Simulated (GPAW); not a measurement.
# Core-hole calculation of the O K edge in BaTiO3 (Pm-3m)

What does one-electron theory with a core hole give for the O K edge of BaTiO3 (Pm-3m)?

Calculated with GPAW 26.7.0; X-ray absorption from dipole matrix elements to empty bands, plane-wave PAW PBE+U.

### Step 1. The structure

The structure is cubic, space group Pm-3m (No. 221). The conventional cell has a = 4.006 Å, b = 4.006 Å, c = 4.006 Å, α = 90.00°, β = 90.00°, γ = 90.00°. Nearest to Ba lie 12 O at 2.83 Å. Ti has 6 O at 2.00 Å nearest. Nearest to O lie 2 Ti at 2.00 Å and 4 Ba at 2.83 Å. Farther neighbours and most contacts between anions are not listed.

As a file:

```
Ba Ti O
1.0
     4.00600    0.00000    0.00000
     0.00000    4.00600    0.00000
     0.00000    0.00000    4.00600
Ba Ti O
1 1 3
Direct
  0.50000 0.50000 0.50000
  0.00000 0.00000 0.00000
  0.00000 0.00000 0.50000
  0.00000 0.50000 0.00000
  0.50000 0.00000 0.00000
```

### Step 2. The field without a hole

The ground state comes first: it tells whether the system has a gap, which decides how the excited electron is treated.

scf.py

```python
import numpy as np
from ase import Atoms
from ase.parallel import parprint, paropen
from gpaw import GPAW, PW, FermiDirac, Mixer, MixerDif, setup_paths
from gpaw.test import gen
setup_paths.insert(0, '.')
gen('O', name='nch1s', xcname='PBE', corehole=(1, 0, 0), write_xml=True)
from gpaw.mpi import world
world.barrier()

atoms = Atoms('BaTiO3',
    cell=[[4.006, 0, 0],
     [0, 4.006, 0],
     [0, 0, 4.006]],
    scaled_positions=[[0.5, 0.5, 0.5],
     [0, 0, 0],
     [0, 0, 0.5],
     [0, 0.5, 0],
     [0.5, 0, 0]],
    pbc=True)
atoms.calc = calc = GPAW(legacy_gpaw=True, mode=PW(500), xc='PBE', setups={'Ti': ':d,4', 2: 'nch1s'},
    kpts={'size': (6, 6, 6), 'gamma': True}, occupations=FermiDirac(0.05),
    charge=0, mixer=Mixer(0.05, 8, 50), maxiter=150,
    convergence={'density': 0.0001}, txt='scf.txt')
energy = atoms.get_potential_energy() + calc.get_reference_energy()
ef = calc.get_fermi_level()
out = dict(energy=energy, fermi=ef, forces=atoms.get_forces().tolist())
parprint(f'all-electron energy {energy:.4f} eV, Fermi level {ef:.4f} eV')
ev = np.array([[calc.get_eigenvalues(k, s) for k in range(len(calc.get_ibz_k_points()))] for s in range(calc.get_number_of_spins())])
out['homo'], out['lumo'], out['counts'] = ev[ev < ef].max(), ev[ev > ef].min(), sorted(set((ev < ef).sum((0, 2)).tolist()))
out['filled'] = (ev[:, 0] < ef).sum(1).tolist()
import json
with paropen('out.json', 'w') as f:
    json.dump(out, f)
```

Run with:

```bash
> OMP_NUM_THREADS=1 mpirun -n 4 gpaw python scf.py
```

Numbers of over 12 decimals in the logs are rounded to 6 here.

The log of the run:

```text
Input parameters:
  convergence: {density: 0.0001}
  kpts: {gamma: True,
         size: (6, 6, 6)}
  maxiter: 150
  mixer: {backend: pulay,
          beta: 0.05,
          method: separate,
          nmaxold: 8,
          weight: 50}
  mode: {ecut: 500.0,
         name: pw}
  occupations: {fixmagmom: False,
                name: fermi-dirac,
                width: 0.05}
  setups: {2: nch1s,
           Ti: :d,4}
  xc: PBE

Initialize ...

[... PAW data sets ...]

Reference energy: -250624.413810  # eV

Spin-paired calculation

[... convergence settings ...]
Symmetries present (total): 16
  [... symmetry matrices ...]

216 k-points: 6 x 6 x 6 Monkhorst-Pack grid + [1/12,1/12,1/12]
40 k-points in the irreducible part of the Brillouin zone
       k-points in crystal coordinates                weights
   0:     0.00000000    0.00000000    0.00000000          1/216
   1:     0.00000000    0.00000000    0.16666667          2/216
   2:     0.00000000    0.00000000    0.33333333          2/216
   3:     0.00000000    0.00000000    0.50000000          1/216
   4:     0.16666667    0.00000000    0.00000000          4/216
   5:     0.16666667    0.00000000    0.16666667          8/216
   6:     0.16666667    0.00000000    0.33333333          8/216
   7:     0.16666667    0.00000000    0.50000000          4/216
   8:     0.16666667    0.16666667    0.00000000          4/216
   9:     0.16666667    0.16666667    0.16666667          8/216
          ...
  39:     0.50000000    0.50000000    0.50000000          1/216

Wave functions: Plane wave expansion
  Cutoff energy: 500.000 eV
  Number of coefficients (min, max): 1614, 1654
  Pulay-stress correction: 0.000000 eV/Ang^3 (de/decut=0.000000)
  Using FFTW library
  Wavefunction extrapolation:
    Improved wavefunction reuse through dual PAW basis

Occupation numbers: Fermi-Dirac:
  width: 0.0500  # eV

Eigensolver
   Davidson(niter=2)

Densities:
  Coarse grid: 21*21*21 grid
  Fine grid: 42*42*42 grid
  Total Charge: 0.000000

Density mixing:
  Method: separate
  Backend: pulay
  Linear mixing parameter: 0.05
  old densities: 8
  Width of damping distribution: 1.1
  Damping of long wavelength oscillations: 50

[... Hamiltonian set-up ...]
Number of atoms: 5
Number of atomic orbitals: 30
Number of bands in calculation: 28
Number of valence electrons: 40
Bands to converge: occupied

... initialized

Initializing position-dependent things.

Density initialized from atomic densities
Creating initial wave functions:
  28 bands from LCAO basis set

Positions:
   0 Ba     2.003000    2.003000    2.003000    ( 0.0000,  0.0000,  0.0000)
   1 Ti     0.000000    0.000000    0.000000    ( 0.0000,  0.0000,  0.0000)
   2 O      0.000000    0.000000    2.003000    ( 0.0000,  0.0000,  0.0000)
   3 O      0.000000    2.003000    0.000000    ( 0.0000,  0.0000,  0.0000)
   4 O      2.003000    0.000000    0.000000    ( 0.0000,  0.0000,  0.0000)

Unit cell:
           periodic     x           y           z      points  spacing
  1. axis:    yes    4.006000    0.000000    0.000000    21     0.1908
  2. axis:    yes    0.000000    4.006000    0.000000    21     0.1908
  3. axis:    yes    0.000000    0.000000    4.006000    21     0.1908

  Lengths:   4.006000   4.006000   4.006000
  Angles:   90.000000  90.000000  90.000000

Effective grid spacing dv^(1/3) = 0.1908

iter:   1   -41.692110
iter:   2   -39.808385   -0.86  -0.93
iter:   3   -35.499087   -0.78  -1.00
iter:   4   -35.503166   -2.07  -1.37
iter:   5   -35.734828   -1.71  -1.41
iter:   6   -36.009646   -1.41  -1.66
iter:   7   -35.972010   -2.84  -1.59
iter:   8   -35.549856   -2.07  -1.60
iter:   9   -35.530717   -2.32  -1.99
iter:  10   -35.513068   -3.72  -2.38
iter:  11   -35.510730c  -3.63  -2.86
iter:  12   -35.519132c  -3.67  -3.26
iter:  13   -35.511450c  -4.02  -2.53
iter:  14   -35.510687c  -4.51  -3.11
iter:  15   -35.510714c  -5.99  -3.85
iter:  16   -35.510679c  -5.78  -3.69
iter:  17   -35.510678c  -6.61  -4.19c
iter:  18   -35.510678c  -7.37  -4.55c
iter:  19   -35.510678c  -7.64c -4.57c

Converged after 19 iterations.

Dipole moment: (0.000000, 0.000000, 0.000000) |e|*Ang

Energy contributions relative to reference atoms: (reference = -250624.413810)

Kinetic:        +33.844947
Potential:      -35.505638
External:        +0.000000
XC:             -34.135304
Entropy (-ST):   -0.000000
Local:           +0.285317
SIC:             +0.000000
--------------------------
Free energy:    -35.510678
Extrapolated:   -35.510678

Showing only first 2 kpts
 Kpt  Band  Eigenvalues  Occupancy
  0    18      7.61995    2.00000
  0    19      7.62000    2.00000
  0    20     10.14304    0.00000
  0    21     10.14307    0.00000

  1    18      7.45328    2.00000
  1    19      7.45328    2.00000
  1    20     10.18953    0.00000
  1    21     10.64232    0.00000

Fermi level: 9.06040

Gap: 2.342 eV
Transition (v -> c):
  (s=0, k=39, n=19, [0.50, 0.50, 0.50]) -> (s=0, k=0, n=20, [0.00, 0.00, 0.00])
Direct/indirect transitions are different
Direct gap: 2.523 eV
Transition at: (s=0, k=0, n=19, [0.00, 0.00, 0.00])

Forces in eV/Ang:
  0 Ba    0.00000    0.00000    0.00000
  1 Ti   -0.00000   -0.00000    0.00000
  2 O    -0.00000   -0.00000    0.00000
  3 O     0.00000   -0.00000    0.00000
  4 O    -0.00000    0.00000    0.00000
Scalar-relativistic atomic PBE calculation for O (Oxygen, Z=8)
Core hole in 1s state (1s occupation: 2.0)
300 radial gridpoints.
|------------------------------------------------|
|------------------------------------------------|
[... the atom generator's iteration count ...]

Energy contributions:
-------------------------
Kinetic:      +74.889487
XC:            -8.275248
Potential:   -141.614183
-------------------------
Total:        -74.999944

state      eigenvalue         ekin         rmax
-----------------------------------------------
1s^2.0 :   -18.913699    29.145489        0.129
2s^2.0 :    -0.880545     3.220963        0.871
2p^4.0 :    -0.331818     2.539146        0.819
-----------------------------------------------
(units: Bohr and Hartree)

Generating PAW setup
Kinetic energy of the core from tauc = 58.337696
Cutoffs:
rc(s)=1.300
rc(p)=1.130
rc(d)=1.170
rc(vbar)=1.300
rc(comp)=1.260
rc(nct)=1.300

Kinetic energy of the core states: 58.290978
Charge: 0.0
Core electrons: 2.0
Valence electrons: 6.0
Pseudo-core charge: 0.000736
Shape function alpha=6.299
Pseudo-electron charge 5.680117
state    eigenvalue         norm
--------------------------------
2s(2) :    -0.880545     1.081993
*s    :     0.119455
2p(4) :    -0.331818     0.878848
*p    :     0.668182
*d    :     0.000000
--------------------------------

Diagonalizing with gridspacing h=0.050

state   all-electron     PAW
-------------------------------
2s:      -0.880545    -0.881653
2p:      -0.331818    -0.335594
*d:                    0.049820
*f:                    0.077145
-------------------------------
all-electron energy -250659.9245 eV, Fermi level 9.0604 eV
```

Run time: 13 s. Hardware: 4 MPI ranks of Arm Neoverse V2, shared host; peak memory 0.2 GiB; 50 s of CPU time.

The mesh shows a gap of 2.34 eV, so the hole is first treated in a charged cell, without the excited electron.

### Step 3. Spectrum without a core hole, O atom 3

This cheap baseline ignores the attraction of the hole: it shows the absorber's empty states as they are in the ground state. The data set with a hole of occupation 0 only carries the core orbital.

The absorber has 2 Ti at 2.00 Å (linear, site symmetry 4/mmm).

xas.py

```python
import numpy as np
from ase import Atoms
from ase.parallel import parprint, paropen
from gpaw import GPAW, PW, FermiDirac, Mixer, MixerDif, setup_paths
from gpaw.test import gen
setup_paths.insert(0, '.')
gen('O', name='nch1s', xcname='PBE', corehole=(1, 0, 0), write_xml=True)
from gpaw.mpi import world
world.barrier()

atoms = Atoms('BaTiO3',
    cell=[[4.006, 0, 0],
     [0, 4.006, 0],
     [0, 0, 4.006]],
    scaled_positions=[[0.5, 0.5, 0.5],
     [0, 0, 0],
     [0, 0, 0.5],
     [0, 0.5, 0],
     [0.5, 0, 0]],
    pbc=True)
atoms.calc = calc = GPAW(legacy_gpaw=True, mode=PW(500), xc='PBE', setups={'Ti': ':d,4', 2: 'nch1s'},
    kpts={'size': (6, 6, 6), 'gamma': True}, occupations=FermiDirac(0.02),
    charge=0, mixer=Mixer(0.05, 8, 50), maxiter=150,
    convergence={'density': 0.0001}, txt='scf.txt')
energy = atoms.get_potential_energy() + calc.get_reference_energy()
ef = calc.get_fermi_level()
out = dict(energy=energy, fermi=ef, forces=atoms.get_forces().tolist())
parprint(f'all-electron energy {energy:.4f} eV, Fermi level {ef:.4f} eV')
ev = np.array([[calc.get_eigenvalues(k, s) for k in range(len(calc.get_ibz_k_points()))] for s in range(calc.get_number_of_spins())])
out['homo'], out['lumo'], out['counts'] = ev[ev < ef].max(), ev[ev > ef].min(), sorted(set((ev < ef).sum((0, 2)).tolist()))
out['filled'] = (ev[:, 0] < ef).sum(1).tolist()

from ase.units import Ha
from gpaw.xas import dipole_matrix_elements
nb = int(calc.get_number_of_electrons() / 2) + 47
top, nb = nb, nb + 8 + nb // 12
nscf = calc.fixed_density(kpts={'size': (5, 5, 5), 'gamma': True}, nbands=nb,
    convergence={'bands': top, 'eigenstates': 1e-5}, maxiter=60, txt='nscf.txt')
cell = atoms.cell.array
ops = [cell.T @ U.T @ np.linalg.inv(cell.T) for U in nscf.wfs.kd.symmetry.op_scc]
filled = [20]  # bands filled in the ground state, by spin
E = np.arange(-25, 34, 0.1)
fwhm = np.interp(E, [4, 25], [0.9, 3.5])
Y, X, zero, highest = 0, 0, 1e9, 1e9
for spin in range(nscf.get_number_of_spins()):
    wfs = nscf.wfs
    A = dipole_matrix_elements(wfs.setups[2])
    eps = np.zeros((wfs.kd.nibzkpts, nb))
    d = np.zeros((3, A.shape[1], wfs.kd.nibzkpts, nb), complex)
    for kpt in wfs.kpt_u:
        if kpt.s == spin and 2 in kpt.P_ani:
            eps[kpt.k] = kpt.eps_n * Ha
            d[:, :, kpt.k] = (kpt.weight * wfs.nspins / 2) ** 0.5 * np.inner(A, kpt.P_ani[2])
    world.sum(eps)
    world.sum(d)
    T = np.einsum('amkn,bmkn->abkn', d, d.conj()).real
    T = sum(np.einsum('ai,ijkn,bj->abkn', R, T, R) for R in ops) / len(ops)
    empty = np.ones_like(eps, bool) & (np.arange(nb) >= filled[spin])
    zero, highest = min(zero, eps[empty].min()), min(highest, eps[:, top - 1].min())
    lines = [(eps, T, empty)] if spin == 0 else lines + [(eps, T, empty)]
for eps, T, empty in lines:
    f = np.einsum('aakn->akn', T).reshape(3, -1)
    x = eps.ravel() - zero
    w = np.interp(x, E, fwhm) / 2.35482
    g = np.exp(-0.5 * ((E[:, None] - x) / w) ** 2) / (w * (2 * np.pi) ** 0.5)
    Y = Y + (f * empty.ravel()) @ g.T
    X = X + (f * ~empty.ravel()) @ g.T
out.update(E=E.round(2).tolist(), xas=Y.tolist(), xes=X.tolist(), zero=zero, valid=highest - zero, nk=len(eps), nb=nb)
for i in range(0, len(E), 10):
    parprint(f'{E[i]:7.2f}', *(f'{v:10.3e}' for v in Y[:, i]))
import json
with paropen('out.json', 'w') as f:
    json.dump(out, f)
```

Run with:

```bash
> OMP_NUM_THREADS=1 mpirun -n 4 gpaw python xas.py
```

The log of the run:

```text
Input parameters:
  convergence: {density: 0.0001}
  kpts: {gamma: True,
         size: (6, 6, 6)}
  maxiter: 150
  mixer: {backend: pulay,
          beta: 0.05,
          method: separate,
          nmaxold: 8,
          weight: 50}
  mode: {ecut: 500.0,
         name: pw}
  occupations: {fixmagmom: False,
                name: fermi-dirac,
                width: 0.02}
  setups: {2: nch1s,
           Ti: :d,4}
[...]
*p    :     0.668182
*d    :     0.000000
--------------------------------

Diagonalizing with gridspacing h=0.050

state   all-electron     PAW
-------------------------------
2s:      -0.880545    -0.881653
2p:      -0.331818    -0.335594
*d:                    0.049820
*f:                    0.077145
-------------------------------
all-electron energy -250659.9245 eV, Fermi level 8.8363 eV
[...]
32.00  9.055e-05  9.055e-05  5.384e-05
  33.00  8.346e-05  8.346e-05  7.761e-05
[key lines of the parts left out:]
Converged after 19 iterations.
Dipole moment: (0.000000, 0.000000, 0.000000) |e|*Ang
Free energy:    -35.510678
Fermi level: 8.83631
```

It took 20 s on 4 MPI ranks; peak memory 0.24 GiB; 79 s of CPU time.

The O K spectrum, O atom 3, no core hole (energy from the lowest empty level; intensity scaled to a mean of 1 over the first 20 eV):

| E (eV) | intensity |
| --- | --- |
| -2.0 | 0.00 |
| -1.0 | 0.00 |
| 0.0 | 0.05 |
| 1.0 | 0.79 |
| 2.0 | 1.57 |
| 3.0 | 0.67 |
| 4.0 | 0.92 |
| 5.0 | 1.64 |
| 6.0 | 1.47 |
| 7.0 | 1.40 |
| 8.0 | 0.61 |
| 9.0 | 0.45 |
| 10.0 | 0.55 |
| 11.0 | 0.79 |
| 12.0 | 1.34 |
| 13.0 | 1.39 |
| 14.0 | 1.16 |
| 15.0 | 1.12 |
| 16.0 | 1.04 |
| 17.0 | 1.02 |
| 18.0 | 0.99 |
| 19.0 | 0.77 |
| 20.0 | 0.50 |
| 21.0 | 0.38 |
| 22.0 | 0.38 |
| 23.0 | 0.40 |
| 24.0 | 0.39 |
| 25.0 | 0.40 |
| 26.0 | 0.42 |
| 27.0 | 0.48 |
| 28.0 | 0.55 |
| 29.0 | 0.64 |
| 30.0 | 0.73 |
| 31.0 | 0.82 |
| 32.0 | 0.89 |

Main maxima below 24 eV (height): 1.8 eV (1.74), 5.2 eV (1.72), 6.5 eV (1.54) and 12.6 eV (1.45). A K edge sees empty p states; the first features are O p mixed into the empty d states of the Ti neighbours, and the broad ones above probably into the cations' higher empty bands.

The same matrix elements for filled bands give the O K emission of O atom 3 (ground-state approximation; energy from the lowest empty level, largest value 1):

| E (eV) | emission |
| --- | --- |
| -24.00 | 0.00 |
| -23.25 | 0.00 |
| -22.50 | 0.00 |
| -21.75 | 0.00 |
| -21.00 | 0.00 |
| -20.25 | 0.00 |
| -19.50 | 0.00 |
| -18.75 | 0.00 |
| -18.00 | 0.00 |
| -17.25 | 0.00 |
| -16.50 | 0.00 |
| -15.75 | 0.00 |
| -15.00 | 0.00 |
| -14.25 | 0.00 |
| -13.50 | 0.00 |
| -12.75 | 0.01 |
| -12.00 | 0.01 |
| -11.25 | 0.00 |
| -10.50 | 0.00 |
| -9.75 | 0.00 |
| -9.00 | 0.00 |
| -8.25 | 0.00 |
| -7.50 | 0.01 |
| -6.75 | 0.21 |
| -6.00 | 0.44 |
| -5.25 | 0.75 |
| -4.50 | 0.66 |
| -3.75 | 0.68 |
| -3.00 | 0.97 |
| -2.25 | 0.28 |
| -1.50 | 0.01 |
| -0.75 | 0.00 |
| 0.00 | 0.00 |
| 0.75 | 0.00 |
| 1.50 | 0.00 |
| 2.25 | 0.00 |
| 3.00 | 0.00 |

Emission maxima: -5.0 eV (0.77) and -3.2 eV (1.00).

### Step 4. Supercell without a hole, the energy reference

The photon energy needs a difference of total energies, so the cell and mesh of the coming hole run are first run without a hole.

Edit scf.py of step 2 so:

```diff
@@ -10,14 +10,29 @@
 
-atoms = Atoms('BaTiO3',
-    cell=[[4.006, 0, 0],
-     [0, 4.006, 0],
-     [0, 0, 4.006]],
-    scaled_positions=[[0.5, 0.5, 0.5],
+atoms = Atoms('Ba4Ti4O12',
+    cell=[[4.006, 4.006, 4.006],
+     [-4.006, 4.006, -4.006],
+     [-4.006, 4.006, 4.006]],
+    scaled_positions=[[0.5, 0, 0],
+     [0, 0.5, 0],
+     [0.5, 0.5, 0.5],
+     [0, 0, 0.5],
      [0, 0, 0],
-     [0, 0, 0.5],
-     [0, 0.5, 0],
-     [0.5, 0, 0]],
+     [0.5, 0.5, 0],
+     [0, 0.5, 0.5],
+     [0.5, 0, 0.5],
+     [0, 0.75, 0.25],
+     [0.5, 0.25, 0.25],
+     [0, 0.25, 0.75],
+     [0.5, 0.75, 0.75],
+     [0.25, 0.25, 0],
+     [0.75, 0.75, 0],
+     [0.25, 0.75, 0.5],
+     [0.75, 0.25, 0.5],
+     [0.25, 0, 0.75],
+     [0.75, 0.5, 0.75],
+     [0.25, 0.5, 0.25],
+     [0.75, 0, 0.25]],
     pbc=True)
-atoms.calc = calc = GPAW(legacy_gpaw=True, mode=PW(500), xc='PBE', setups={'Ti': ':d,4', 2: 'nch1s'},
-    kpts={'size': (6, 6, 6), 'gamma': True}, occupations=FermiDirac(0.05),
+atoms.calc = calc = GPAW(legacy_gpaw=True, mode=PW(500), xc='PBE', setups={'Ti': ':d,4', 8: 'nch1s'},
+    kpts={'size': (3, 3, 3), 'gamma': True}, occupations=FermiDirac(0.02),
     charge=0, mixer=Mixer(0.05, 8, 50), maxiter=150,
```

Run with:

```bash
> OMP_NUM_THREADS=1 mpirun -n 4 gpaw python scf.py
```

The log of the run:

```text
Input parameters:
  convergence: {density: 0.0001}
  kpts: {gamma: True,
         size: (3, 3, 3)}
  maxiter: 150
  mixer: {backend: pulay,
          beta: 0.05,
          method: separate,
          nmaxold: 8,
          weight: 50}
  mode: {ecut: 500.0,
         name: pw}
  occupations: {fixmagmom: False,
                name: fermi-dirac,
                width: 0.02}
  setups: {8: nch1s,
           Ti: :d,4}
[...]
2s(2) :    -0.880545     1.081993
*s    :     0.119455
2p(4) :    -0.331818     0.878848
*p    :     0.668182
*d    :     0.000000
--------------------------------

Diagonalizing with gridspacing h=0.050

state   all-electron     PAW
-------------------------------
2s:      -0.880545    -0.881653
2p:      -0.331818    -0.335594
*d:                    0.049820
*f:                    0.077145
-------------------------------
all-electron energy -1002639.6715 eV, Fermi level 8.8358 eV
[key lines of the parts left out:]
Converged after 23 iterations.
Dipole moment: (-0.000000, -0.000000, -0.000000) |e|*Ang
Free energy:   -142.016574
Fermi level: 8.83579
```

Elapsed: 50 s, on 4 MPI ranks; peak memory 0.3 GiB; 3.3 min of CPU time.

Reference energy: -1002639.672 eV with the cores included.

(Part 1 of 3 ends here.)

[Banner, clock and machine lines of the logs are left out without a mark of their own.]

[Logs are printed without paths, hosts, clocks, repeated set-up lines and the standing remarks that a program may print on its own settings, such as how far it seeks lower states.]

[Hosts, paths, dates, database ids (printed as entryN), source tags and the programs' standing remarks are cut or masked in the printed files.]

[Lists of maxima count a maximum above −3 eV only where it reaches 4 % of the highest in the window and stands out from its surroundings by 2 % of it (1.5 % where it reaches 55 %); shoulders and weaker maxima are passed over, and of the rest the first, up to two pre-edge ones and the few strongest are named.]
